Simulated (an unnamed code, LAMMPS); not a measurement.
# A frame of liquid aqueous FeCl2 from 298 K (168 atoms): geometry optimisation, part 2 of 2

Aim: bring a frame of liquid aqueous FeCl2 from 298 K (168 atoms) to a nearby minimum of the energy and see what moves.

unnamed code; Kohn-Sham DFT, PBE, PAW (set soft_2), plane waves.

The cell: 55 O, 110 H, 1 Fe and 2 Cl. The network of contacts between molecules at the start is that of the classical potential that made the cell. The functional has no dispersion term. The density was typed from a rule of thumb and may lie off the real one at this temperature. Without a Hubbard term or exact exchange, open shells on Fe are likely too delocalised.

So far, density (g/cm³): step 5 (structure statistics after relaxation) 1.10.

## 6. Single point at the relaxed geometry (continued)

States in the cell by windows of 1 eV, zero at the Fermi level; the larger projections on atomic orbitals stand beside the total:

```tsv
from (eV)	to (eV)	total up	total down	O p	H s	O s
-10	-9	19.5	19.7	27.5	11.1	0.1
-9	-8	2.6	2.4	3.8	0.5	0.4
-8	-7	22.9	22.3	34.9	4.5	4.6
-7	-6	21.9	22.5	36.9	2.5	4.1
-6	-5	12.9	12.0	22.2	0.5	1.2
-5	-4	50.6	51.4	93.5	0.6	0.2
-4	-3	7.1	5.3	6.7	0.1	0.0
-3	-2	1.9	0.0	0.3	0.0	0.0
-2	-1	1.1	0.0	0.3	0.0	0.0
-1	0	0.0	1.0	0.0	0.0	0.0
0	1	0.3	2.3	0.1	0.3	0.1
1	2	0.7	2.4	0.2	1.0	0.4
2	3	6.0	6.4	0.9	6.8	2.1
3	4	11.6	11.4	1.7	11.5	3.0
4	5	9.9	10.0	1.4	8.1	1.9
```

Between -26 and -10 eV lie 185 more states.

The levels nearest the highest filled one (over half full), pooled over k-points and spins:

```tsv
level less the highest filled one (eV)	occupation
-3.10	1
-3.07	1
-1.94	1
-1.82	1
-1.60	1
0	0.996
0.563	0.003
0.650	0.001
1.30	0
1.30	0
1.55	0
2.23	0
```

Spin density in the ac plane at fractional y = 0.277, with atoms of H and O and Fe within 0.2 Å of it.

Ten even steps from '0' (0.0 e/Å³) to '9' (4.4 e/Å³), each cell a mean:
```
000000000000000000000000000000000
000000000000000000000000000000000
000000000000000000000000000000000
000000000000000000000000000000000
000000000000000000000000000000000
000000000000000000000000000000000
000000000000000000000000000000000
000000000000000000000000000000000
000000000000100000000000000000000
000000000029920000000000000000000
000000000029820000000000000000000
000000000001000000000000000000000
000000000000000000000000000000000
000000000000000000000000000000000
000000000000000000000000000000000
000000000000000000000000000000000
000000000000000000000000000000000
000000000000000000000000000000000
000000000000000000000000000000000
000000000000000000000000000000000
000000000000000000000000000000000
000000000000000000000000000000000
000000000000000000000000000000000
000000000000000000000000000000000
```
Columns run along a (11.9 Å), rows up along c (11.9 Å). Atoms in or near the plane, at fractional coordinates: H at (0.09, 0.88), O at (0.79, 0.23), H at (0.84, 0.28), O at (0.93, 0.41), O at (0.17, 0.61), H at (0.15, 0.69), O at (0.54, 0.55), H at (0.57, 0.47), O at (0.82, 0.63), H at (0.86, 0.55), Fe at (0.35, 0.58).

Valence density in the ac plane at fractional y = 0.277, with atoms of H and O and Fe within 0.2 Å of it. It is the smooth field of the valence electrons, not physical close to the nuclei.

Values in e/Å³, 13 rows by 16 columns, each cell a mean:
```
 0  0  0  0  0  0  0  0  0  0  0  0  0  0  0  0
 0  1  0  0  0  0  0  0  0  0  0  0  1  0  0  0
 0  0  0  0  0  0  0  0  0  0  0  0  0  0  0  0
 0  0  0  0  0  0  0  0  0  0  0  0  0  0  0  0
 0  0  3  2  0  2  1  0  0  0  0  0  2  4  1  0
 0  0  2  2  1 14  7  1  4  2  0  0  1  2  0  0
 0  0  0  0  0  1  0  0  2  1  0  0  0  0  0  1
 0  0  0  0  0  0  0  0  0  0  0  0  0  0  3  4
 0  0  0  0  0  0  0  0  0  0  0  0  0  0  1  1
 0  0  0  0  1  1  0  0  0  0  0  0  3  2  0  0
 0  2  1  0  0  1  0  0  0  0  0  0  2  1  0  0
 0  1  0  0  0  0  0  0  0  0  0  0  0  0  0  0
 0  0  0  0  0  0  0  0  0  0  0  0  0  0  0  0
```
Columns run along a (11.9 Å), rows up along c (11.9 Å). Atoms in or near the plane, at fractional coordinates: H at (0.09, 0.88), O at (0.79, 0.23), H at (0.84, 0.28), O at (0.93, 0.41), O at (0.17, 0.61), H at (0.15, 0.69), O at (0.54, 0.55), H at (0.57, 0.47), O at (0.82, 0.63), H at (0.86, 0.55), Fe at (0.35, 0.58).

Mean Löwdin charges: Cl -0.55, Fe +1.27, H +0.39, O -0.69 e (they miss 1.0 % of the electrons, so they add up to more than the cell's charge). The cell holds a total moment of 4.00 μB.

The surroundings of Fe166, the only Fe atom, nearest first, numbered as they follow in the input and with coordinates relative to it.

```tsv
atom	x	y	z	distance (Å)	bonds	Löwdin charge (e)	moment (μB)
Fe166	0.00	0.00	0.00	0.00	6	1.27	3.38
O67	-0.20	1.51	-1.38	2.05	3	-0.72	0.02
O37	0.32	-1.68	1.27	2.13	3	-0.72	0.02
O49	0.50	1.42	1.52	2.14	3	-0.72	0.02
O1	-0.52	-1.43	-1.55	2.17	3	-0.70	0.02
O115	-2.15	0.12	0.45	2.20	3	-0.72	0.01
O145	2.21	0.08	-0.32	2.23	3	-0.69	0.02
H38	1.27	-1.77	1.56	2.68	1	0.39	0.00
H69	-0.27	1.31	-2.35	2.71	1	0.40	0.00
H147	2.51	1.01	-0.15	2.71	1	0.39	0.00
H2	-1.37	-1.90	-1.38	2.72	1	0.37	0.00
H50	1.19	2.07	1.31	2.73	1	0.40	0.00
H39	0.04	-2.57	0.94	2.74	1	0.39	0.00
```

The column of bonds counts only the pairs H-O within 1.21 Å, O-Fe within 2.62 Å; other neighbours, such as metal atoms beside each other in a compound, aren't counted, and periodic images can show an atom twice.

## 7. Results

```
energy change in the relaxation                  : -60.38 meV/atom
r.m.s. displacement                              : 0.818 Å
largest displacement                             : 2.653 Å
free energy per atom                             : -235.8771 eV/atom
pressure                                         : 0.06795 GPa
r.m.s. force component                           : 0.00696 eV/Å
gap (highest filled to lowest empty level) : 0.5628 eV
wall time of the 3 DFT runs                      : 26 min
```

Relaxation lowers the energy by 60.4 meV/atom and moves atoms by 0.82 Å r.m.s.; the r.m.s. force component goes from 0.55 to 0.0070 eV/Å, the pressure goes from -1.5 to 0.068 GPa. By the final cutoffs no bond was broken or made. From the first step to the last the energy fell by 10.144 eV, and the largest move was 2.65 Å (H159). The O-Fe bonds change most in mean length: from 2.022 Å (spread 0.042) to 2.154 Å (spread 0.058). With the cutoffs above, all Fe atoms have 6, all H atoms have 1 and 89 % of O atoms have 2 bonded neighbours. The 55 water molecules hold 3.42 hydrogen bonds each to other water on average, with a mean O–O distance of 2.78 Å. The highest filled and lowest empty levels differ by 0.563 eV (at Γ alone); a semilocal functional tends to put such gaps too low. In a disordered cell it changes from sample to sample and from frame to frame. The cell holds a total moment of 4.00 μB.

What to keep in mind: In the spin-polarised runs the search for a state of lower energy was switched off. The network of contacts between molecules at the start is that of the classical potential that made the cell; in DFT atoms moved by 0.82 Å r.m.s. The run was spin polarised, started with a moment on one atom, ending at 4.0 μB in the cell; that starting order needn't be the real material's, and it bears on forces, charges and levels. With open d shells in the cell, the gap can be one between d levels of these ions, not the gap of the host.

Measured cost of this study's runs, whether or not they are used above (FeH110Cl2O55, 168 atoms), on shared hosts:

| program | run | level | k-mesh | cutoff | hardware | runs | wall time |
| --- | --- | --- | --- | --- | --- | --- | --- |
| unnamed code | SCF and DOS | PBE, spin-polarised | 1×1×1 | 420 eV | 4 threads of Intel Xeon Platinum 8259CL at 2.50GHz (Skylake/Cascade Lake) | 2 | 93 s to 1.7 min each |
| unnamed code | relaxation of atoms | PBE, spin-polarised | 1×1×1 | 420 eV | 4 threads of Intel Xeon Platinum 8259CL at 2.50GHz (Skylake/Cascade Lake) | 1 | 23 min |

[Logs are printed without paths, hosts, clocks, repeated set-up lines and the standing remarks that a program may print on its own settings, such as how far it seeks lower states.]

[Hosts, paths, dates, database ids (printed as entryN), source tags and the programs' standing remarks are cut or masked in the printed files.]
